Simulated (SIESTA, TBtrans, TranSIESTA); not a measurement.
# Sn chain with two P atoms in line: electron transport, part 3 of 5

Aim: the current through Sn chain with two P atoms in line as the bias grows, with the potential solved under bias. The current runs along the third cell vector; the first and last atoms are layers of the leads.

SIESTA 5.4.2, TranSIESTA 5.4.2 and TBtrans 5.4.2; PBE, numerical atomic orbitals (DZP), PseudoDojo norm-conserving files converted to PSML; Green functions with half-infinite leads (the session's first sound run).

So far, transmission at the Fermi level: step 4 (T(E) at 0 V, case first run) 2.61. Also open channels of the lead: step 4 3.00.

## 5. The open system under bias, bias 0.2 V

This step: PBE, numerical atomic orbitals (DZP), PseudoDojo norm-conserving files converted to PSML; open system by non-equilibrium Green functions (TranSIESTA 5.4.2).

The lower lead's level is set to +0.1 eV and the upper one's to -0.1 eV. The run starts from the density of the voltage before, since a large jump in bias often fails to converge.

File DEV.fdf:

```
SystemLabel DEV
NumberOfAtoms 12
NumberOfSpecies 2
%block ChemicalSpeciesLabel
  1 50 Sn
  2 15 P
%endblock ChemicalSpeciesLabel
LatticeConstant 1.0 Ang
%block LatticeVectors
  9.000000 0.000000 0.000000
  0.000000 9.000000 0.000000
  0.000000 0.000000 31.538600
%endblock LatticeVectors
AtomicCoordinatesFormat Ang
%block AtomicCoordinatesAndAtomicSpecies
  4.500000 4.500000 1.375000 1
  4.500000 4.500000 4.125000 1
  4.500000 4.500000 6.875000 1
  4.500000 4.500000 9.625000 1
  4.500000 4.500000 12.375000 1
  4.500000 4.500000 14.749300 2
  4.500000 4.500000 16.789300 2
  4.500000 4.500000 19.163600 1
  4.500000 4.500000 21.913600 1
  4.500000 4.500000 24.663600 1
  4.500000 4.500000 27.413600 1
  4.500000 4.500000 30.163600 1
%endblock AtomicCoordinatesAndAtomicSpecies
XC.Functional GGA
XC.Authors PBE
PAO.BasisSize DZP
PAO.EnergyShift 0.01 Ry
PAO.SplitNorm 0.15
Mesh.Cutoff 250 Ry
ElectronicTemperature 300 K
Spin non-polarized
MaxSCFIterations 120
SCF.MustConverge true
SCF.DM.Tolerance 0.002
SCF.H.Tolerance 0.03 eV
TS.SCF.DM.Tolerance 0.0001
TS.SCF.H.Tolerance 3.675e-04 Ry
SCF.Mixer.Method Pulay
SCF.Mixer.Weight 0.1
SCF.Mixer.History 4
WriteMullikenPop 1
%block kgrid.MonkhorstPack
  1 0 0 0.0
  0 1 0 0.0
  0 0 5 0.0
%endblock kgrid.MonkhorstPack
%block TS.Elecs
  Left
  Right
%endblock TS.Elecs
%block TS.Elec.Left
  HS ELEC.TSHS
  DM-init bulk
  chemical-potential Left
  semi-inf-direction -A3
  electrode-position 1
  bulk true
  Eta 0.0001 eV
  Out-of-core true
  tbt.Out-of-core false
%endblock TS.Elec.Left
%block TS.Elec.Right
  HS ELEC.TSHS
  DM-init bulk
  chemical-potential Right
  semi-inf-direction +A3
  electrode-position end -1
  bulk true
  Eta 0.0001 eV
  Out-of-core true
  tbt.Out-of-core false
%endblock TS.Elec.Right
%block TS.ChemPots
  Left
  Right
%endblock TS.ChemPots
%block TS.ChemPot.Left
  mu V/2
  contour.eq
    begin
      C-Left
      T-Left
    end
%endblock TS.ChemPot.Left
%block TS.Contour.C-Left
  part circle
  from -50.0 eV + V/2 to -10 kT + V/2
  points 25
  method g-legendre
%endblock TS.Contour.C-Left
%block TS.Contour.T-Left
  part tail
  from prev to inf
  points 10
  method g-fermi
%endblock TS.Contour.T-Left
%block TS.ChemPot.Right
  mu -V/2
  contour.eq
    begin
      C-Right
      T-Right
    end
%endblock TS.ChemPot.Right
%block TS.Contour.C-Right
  part circle
  from -50.0 eV - V/2 to -10 kT - V/2
  points 25
  method g-legendre
%endblock TS.Contour.C-Right
%block TS.Contour.T-Right
  part tail
  from prev to inf
  points 10
  method g-fermi
%endblock TS.Contour.T-Right
TS.Elecs.Neglect.Principal true
TS.Contours.Eq.Pole 2.5 eV
%block TS.Contours.nEq
  neq
%endblock TS.Contours.nEq
%block TS.Contour.nEq.neq
  part line
  from -|V|/2 - 5 kT to |V|/2 + 5 kT
  delta 0.02 eV
  method mid-rule
%endblock TS.Contour.nEq.neq
SaveElectrostaticPotential true
DM.UseSaveDM true
SolutionMethod transiesta
TS.Voltage 0.2 eV
TS.SCF.dQ.Converge false
TS.Contours.nEq.Eta 0.005 eV
```

Run with:

```sh
$ OMP_NUM_THREADS=1 mpirun -n 2 siesta DEV.fdf > main.scf0.2.out
```

What it wrote:

```text
[set-up: chosen lines alone; mixer, timer, moment and ruler lines and repeats of a warning are left out throughout]
                           *  WELCOME TO SIESTA  *
reinit: Reading from file DEV.fdf
reinit: System Label: DEV
Semicore shell(s) with 10 electrons included in the valence for Sn
# WARNING: This information might be incomplete!
siesta: System type = chain
initatomlists: Number of atoms, orbitals, and projectors:     12   206   216
redata: Spin configuration                          = none
redata: Mesh Cutoff                                 =   250.0000 Ry
redata: Max. number of SCF Iter                     =      120
Total number of electrons:   150.000000
siesta: k-grid: Number of k-points = 3
ts: Voltage                                         =    0.2000 Volts
ts: Electronic temperature                          =  300.000000 K
ts: Solution method                                 =    BTD
ts:           >> Electrodes <<
ts: >> Left
ts:   Semi-infinite direction for electrode         = negative wrt. E3
ts:   Chemical shift                                =    0.100000 eV
ts:   Electronic temperature                        =  300.000000 K
ts:   Bulk H, S in electrode region                 =    T
ts: >> Right
ts:   Semi-infinite direction for electrode         = positive wrt. E3
ts:   Chemical shift                                =   -0.100000 eV
ts:   Electronic temperature                        =  300.000000 K
ts:   Bulk H, S in electrode region                 =    T
ts:            >> Residual contour <<
ts:    Number of poles                              =   16
ts:    Number of poles                              =   16
ts:          >> Equilibrium contour <<
ts:         >> non-Equilibrium contour <<
 Left principal cell is perfect!
 Right principal cell is perfect!
Attempting to read DM, EDM from TSDE file... Succeeded...
                     *  WELCOME TO TRANSIESTA  *
InitMesh: MESH = 90 x 90 x 300 = 2430000
InitMesh: Mesh cutoff (required, used) =   250.000   250.069 Ry
[...]
transiesta: Charge distribution, target =    150.00000
Total charge                  [Q]  :    150.00598
Device                        [D]  :     64.96422
Left                          [E1] :    40.95420
Left                 / device [C1] :     1.04378
Right                         [E2] :    40.95420
Right                / device [C2] :     1.04378
Other                         [O]  :      1.04580
Excess charge                [dQ]  :  5.98153E-03
ts-q:         D        E1        C1        E2        C2         dQ
ts-q:    64.971    40.954     1.065    40.954     1.010  0.339E-04
[...]
iscf     Eharris(eV)        E_KS(eV)     FreeEng(eV)     dDmax    Ef(eV) dHmax(eV)
ts-scf:    1   -25815.550154   -25815.717320   -25815.717320  0.045906 -4.141955  0.731677
ts-q:    64.970    40.954     1.013    40.954     1.077  0.145E-01
ts-scf:    2   -25815.666083   -25815.793982   -25815.793982  0.062158 -4.141955  1.198211
ts-q:    64.971    40.954     1.040    40.954     1.045  0.112E-01
ts-scf:    3   -25815.809132   -25815.858232   -25815.858232  0.028326 -4.141955  0.083333
ts-q:    64.958    40.954     1.036    40.954     1.046 -0.567E-02
ts-scf:    4   -25815.649332   -25815.753952   -25815.753952  0.005135 -4.141955  0.053497
ts-q:    64.968    40.954     1.037    40.954     1.048  0.655E-02
ts-scf:    5   -25815.897721   -25815.825984   -25815.825984  0.001497 -4.141955  0.023190
ts-q:    64.967    40.954     1.036    40.954     1.048  0.568E-02
ts-scf:    6   -25815.816425   -25815.821188   -25815.821188  0.000789 -4.141955  0.012832
ts-q:    64.967    40.954     1.035    40.954     1.049  0.546E-02
ts-scf:    7   -25815.815116   -25815.818128   -25815.818128  0.000824 -4.141955  0.004401
ts-q:    64.967    40.954     1.035    40.954     1.049  0.558E-02
ts-scf:    8   -25815.820817   -25815.819493   -25815.819493  0.000149 -4.141955  0.005625
ts-q:    64.967    40.954     1.035    40.954     1.049  0.549E-02
ts-scf:    9   -25815.818591   -25815.819031   -25815.819031  0.000213 -4.141955  0.002587
ts-q:    64.967    40.954     1.035    40.954     1.049  0.578E-02
ts-scf:   10   -25815.821662   -25815.820351   -25815.820351  0.000109 -4.141955  0.002270
ts-q:    64.967    40.954     1.035    40.954     1.049  0.536E-02
ts-scf:   11   -25815.814688   -25815.817517   -25815.817517  0.000218 -4.141955  0.001743
ts-q:    64.967    40.954     1.035    40.954     1.049  0.565E-02
ts-scf:   12   -25815.821320   -25815.819421   -25815.819421  0.000152 -4.141955  0.001316
ts-q:    64.967    40.954     1.035    40.954     1.049  0.556E-02
ts-scf:   13   -25815.817803   -25815.818616   -25815.818616  0.000085 -4.141955  0.000717
SCF Convergence by DM+H criterion
max |DM_out - DM_in|         :     0.0000853553
max |H_out - H_in|      (eV) :     0.0007168700
     Q(TS) - Q(dev)          :     0.0055588815
SCF cycle converged after 13 iterations
[...]
siesta: E_KS(eV) =           -21792.1302
[...]
Max    0.547833    constrained
[...]
Max    0.547833    constrained
[...]
transiesta: Charge distribution, target =    150.00000
Total charge                  [Q]  :    150.00556
Device                        [D]  :     64.96722
Left                          [E1] :    40.95420
Left                 / device [C1] :     1.03497
Right                         [E2] :    40.95420
Right                / device [C2] :     1.04918
Other                         [O]  :      1.04580
Excess charge                [dQ]  :  5.55888E-03
[...]
siesta: Final energy (eV):
siesta:  Band Struct. =   -2928.796497
siesta:       Kinetic =   12923.266386
siesta:       Hartree =   14303.819361
siesta:         Edftu =       0.000000
siesta:       Eso     =       0.000000
siesta:    Ext. field =       0.000000
siesta:         Exch. =   -5750.482965
siesta:         Corr. =    -345.651645
siesta:     Bulk bias =       0.000000
siesta:   Exch.-corr. =   -6096.134610
siesta:  Ion-electron =  -40936.492854
siesta:       Ion-ion =   -1986.588488
siesta:       Ekinion =       0.000000
siesta: D3 dispersion =       0.000000
siesta:         Total =  -21792.130205
ts:         E-dN  =       0.034007
ts:     Band Stru =   -1241.979719
ts:       Kinetic =    5255.892905
ts:      Ion-elec =  -37292.807784
ts:         Total =  -25815.818616
siesta:         Fermi =      -4.141955
siesta: Atomic forces (eV/Ang):
siesta:      1    0.000000    0.000000   -0.097424
siesta:      2   -0.000000    0.000000   -0.011313
siesta:      3   -0.000000    0.000000    0.123260
siesta:      4    0.000000   -0.000000   -0.547833
siesta:      5   -0.000000   -0.000000    0.076367
siesta:      6    0.000000    0.000000    0.291035
siesta:      7    0.000000    0.000000   -0.193533
siesta:      8   -0.000000   -0.000000   -0.176139
siesta:      9   -0.000000   -0.000000    0.329641
siesta:     10    0.000000   -0.000000    0.273654
siesta:     11    0.000000    0.000000    0.003160
siesta:     12   -0.000000   -0.000000   -0.099046
siesta: ----------------------------------------
siesta:    Tot    0.000000    0.000000   -0.028170
[...]
WARNING: BASIS_ENTHALPY and BASIS_HARRIS_ENTHALPY files are deprecated. They will be removed in future releases.
[...]
Mulliken Atomic Populations:
Atom #   charge [q] valence [e]  Species
     1    -0.000038   14.000038  Sn
     2     0.000528   13.999472  Sn
     3     0.004927   13.995073  Sn
     4    -0.051205   14.051205  Sn
     5    -0.001659   14.001659  Sn
     6     0.045249    4.954751  P
     7     0.047770    4.952230  P
     8    -0.004164   14.004164  Sn
     9    -0.045278   14.045278  Sn
    10    -0.002177   14.002177  Sn
    11     0.000527   13.999473  Sn
    12    -0.000038   14.000038  Sn
--------------------
 Total    -0.005559
[...]
dhscf: Vacuum level (max, mean) =    0.424594    0.087139 eV
[...]
Job completed
Job completed
```

Elapsed: 22 s, on 2 MPI ranks of Arm Neoverse V2, shared host; peak memory 0.73 GiB.

This step gave:

```yaml
excess_charge_of_the_open_region: 0.00556 e
```

Electrostatic, mean over the points within 1.5 Å of the atoms' projections. The potential energy less that at 0 V, bias 0.2 V by z:

```
z (Å)  potential energy less that at 0 V, bias 0.2 V (eV)
    0                                              0.1000
    2                                              0.0914
    4                                              0.0841
    6                                              0.0854
    8                                              0.0948
   10                                              0.0313
   12                                            -0.00922
   14                                            -0.00306
   16                                            -0.00211
   18                                             0.00454
   20                                             0.00202
   22                                             -0.0347
   24                                              -0.107
   26                                             -0.0855
   28                                             -0.0870
   30                                             -0.0942
```

The open region is not held to a fixed charge; it ends 0.0056 electron over neutrality, which is small. Over a third of the bias falls in the electrode layers or within 2 Å of them; a longer scattering region was not tried.

## 6. Transmission and current under bias, bias 0.2 V

This step: PBE, numerical atomic orbitals (DZP), PseudoDojo norm-conserving files converted to PSML; open system by non-equilibrium Green functions (TBtrans 5.4.2).

The transmission is formed anew from the Hamiltonian under bias, and the current is its integral weighted by the difference of the leads' Fermi functions.

File TBT.fdf:

```
TS.Voltage 0.2 eV
%block TBT.k
  1 0 0 0.0
  0 1 0 0.0
  0 0 1 0.0
%endblock TBT.k
%block TBT.Contour.line
  from -2.0125 eV to 2.0125 eV
  delta 0.025 eV
  method mid-rule
%endblock TBT.Contour.line
TBT.T.Bulk true
TBT.DOS.Gf true
TBT.T.Eig 3
TBT.Elecs.Eta 0.0001 eV
TBT.DOS.A true
TBT.Current.Orb true
%include DEV.fdf
```

Run with:

```sh
$ OMP_NUM_THREADS=1 mpirun -n 2 tbtrans TBT.fdf > main.tbt0.2.out
```

What it wrote:

```text
[set-up: chosen lines alone; mixer, timer, moment and ruler lines and repeats of a warning are left out throughout]
                           *  WELCOME TO TBtrans  *
reinit: Reading from file TBT.fdf
reinit: System Label: DEV
tbt: Number of transport k-points = 1
tbt: Electronic temperature (reference)             =  300.0000 K
tbt: Voltage                                        =    0.2000 Volts
tbt:           >> Electrodes <<
tbt: >> Left
tbt:   Chemical shift                               =    0.100000 eV
tbt:   Electronic temperature                       =  300.000000 K
tbt:   Electrode self-energy imaginary Eta          =  0.1000E-03 eV
tbt: >> Right
tbt:   Chemical shift                               =   -0.100000 eV
tbt:   Electronic temperature                       =  300.000000 K
tbt:   Electrode self-energy imaginary Eta          =  0.1000E-03 eV
ts:              >> TBtrans contour <<
 Left principal cell is perfect!
 Right principal cell is perfect!
Region (6): [A]-device
  [ 4 -- 9 ]
  [ 1 -- 3 ]
  [ 4 -- 5 ]
  [ 10 -- 12 ]
  [ 8 -- 9 ]
Region (3): [TRI] device region
tbt: [memory] sum of electrode and sparse: 869.328 kB
tbt: Estimated file size of DEV.TBT.nc: 4.582 MB
[...]
Currents (ensure entire Fermi function window):
Left -> Right, V [V] / I [A]: 0.200000     V / 0.202626E-04 A
Left -> Right, V [V] / P [W]: 0.200000     V / -.202879E-05 W
```

Elapsed: 2.3 s, on 2 MPI ranks; peak memory 0.18 GiB.

This step gave:

- transmission at the Fermi level: 2.615
- current: 4.05e-5 A, both spins

One spin; bias 0.2 V. Table of transmission by energy, zero at the mean Fermi level:

```
energy (eV)  transmission
     -2.000         0.537
     -1.800         0.572
     -1.600         0.601
     -1.400         0.626
     -1.200         0.649
     -1.000         0.670
     -0.800         0.691
     -0.600          2.51
     -0.400          2.61
     -0.200          2.63
      0.000          2.62
      0.200          2.61
      0.400          2.61
      0.600          2.62
      0.800          2.64
      1.000          2.68
      1.200          2.72
      1.400          2.76
      1.600          2.81
      1.800          2.85
      2.000          2.88
```

The current is 40.5 μA for both spins, so I/V is 2.62 G0. TBtrans prints one spin, half of that. By hand: Landauer's sum over the window from -0.1 to 0.1 eV: T at five even points is 2.62, 2.62, 2.62, 2.61, 2.61, Simpson's rule gives a mean of 2.62, and I ≈ 77.48 µS × 2.62 × 0.2 V = 40.5 μA, with sharp Fermi edges.

## 7. Self-consistent junction under bias, bias 0.4 V

This step: PBE, numerical atomic orbitals (DZP), PseudoDojo norm-conserving files converted to PSML; open system by non-equilibrium Green functions (TranSIESTA 5.4.2).

The bias moves on to 0.4 V from the last converged density.

Edit DEV.fdf of step 5 so:

```diff
@@ -135,3 +135,3 @@
 SolutionMethod transiesta
-TS.Voltage 0.2 eV
+TS.Voltage 0.4 eV
 TS.SCF.dQ.Converge false
```

Run with:

```sh
$ OMP_NUM_THREADS=1 mpirun -n 2 siesta DEV.fdf > main.scf0.4.out
```

What it wrote:

```text
[...]
initatomlists: Number of atoms, orbitals, and projectors:     12   206   216
siesta: k-grid: Number of k-points = 3
ts: Voltage                                         =    0.4000 Volts
Attempting to read DM, EDM from TSDE file... Succeeded...
InitMesh: MESH = 90 x 90 x 300 = 2430000
[...]
iscf     Eharris(eV)        E_KS(eV)     FreeEng(eV)     dDmax    Ef(eV) dHmax(eV)
[...]
ts-scf:   11   -25815.737857   -25815.741352   -25815.741352  0.000350 -4.141955  0.002603
ts-q:    64.976    40.954     1.021    40.954     1.052  0.279E-02
[...]
ts-q:    64.976    40.954     1.021    40.954     1.052  0.276E-02
ts-scf:   14   -25815.742825   -25815.742082   -25815.742082  0.000055 -4.141955  0.000957
[...]
SCF Convergence by DM+H criterion
max |DM_out - DM_in|         :     0.0000552908
max |H_out - H_in|      (eV) :     0.0009569161
     Q(TS) - Q(dev)          :     0.0027631387
SCF cycle converged after 14 iterations
Total charge                  [Q]  :    150.00276
Excess charge                [dQ]  :  2.76314E-03
siesta:         Total =  -21792.053671
siesta:         Fermi =      -4.141955
dhscf: Vacuum level (max, mean) =    0.422312    0.085229 eV
Job completed
```

Run time: 23 s. Hardware: 2 MPI ranks; peak memory 0.73 GiB.

Electrostatic, mean over the points within 1.5 Å of the atoms' projections. Table of potential energy less that at 0 V, bias 0.4 V by z:

z (Å), potential energy less that at 0 V, bias 0.4 V (eV) and a bar from the least value:
```
        0      0.200 ##############################
        1      0.191 #############################
        2      0.182 #############################
        3      0.173 ############################
        4      0.165 ###########################
        5      0.161 ###########################
        6      0.166 ############################
        7      0.194 ##############################
        8      0.181 #############################
        9      0.080 #####################
       10      0.056 ####################
       11      0.033 ##################
       12     -0.016 ##############
       13     -0.018 ##############
       14     -0.011 ###############
       15      0.019 #################
       16     -0.003 ###############
       17     -0.030 #############
       18      0.004 ################
       19      0.009 ################
       20      0.003 ################
       21     -0.052 ############
       22     -0.066 ###########
       23     -0.147 #####
       24     -0.216 
       25     -0.189 ##
       26     -0.171 ###
       27     -0.169 ###
       28     -0.173 ###
       29     -0.180 ###
       30     -0.188 ##
       31     -0.197 #
```

The open region is not held to a fixed charge; it ends 0.0028 electron over neutrality, which is small. Over a third of the bias falls in the electrode layers or within 2 Å of them; a longer scattering region was not tried.

[end of part 3 of 5]

[Logs are printed without paths, hosts, clocks, repeated set-up lines and the standing remarks that a program may print on its own settings, such as how far it seeks lower states.]

[Hosts, paths, dates, database ids (printed as entryN), source tags and the programs' standing remarks are cut or masked in the printed files.]

[The hand estimate by Mott's formula is printed only where it lies within 25 % of the full integral.]
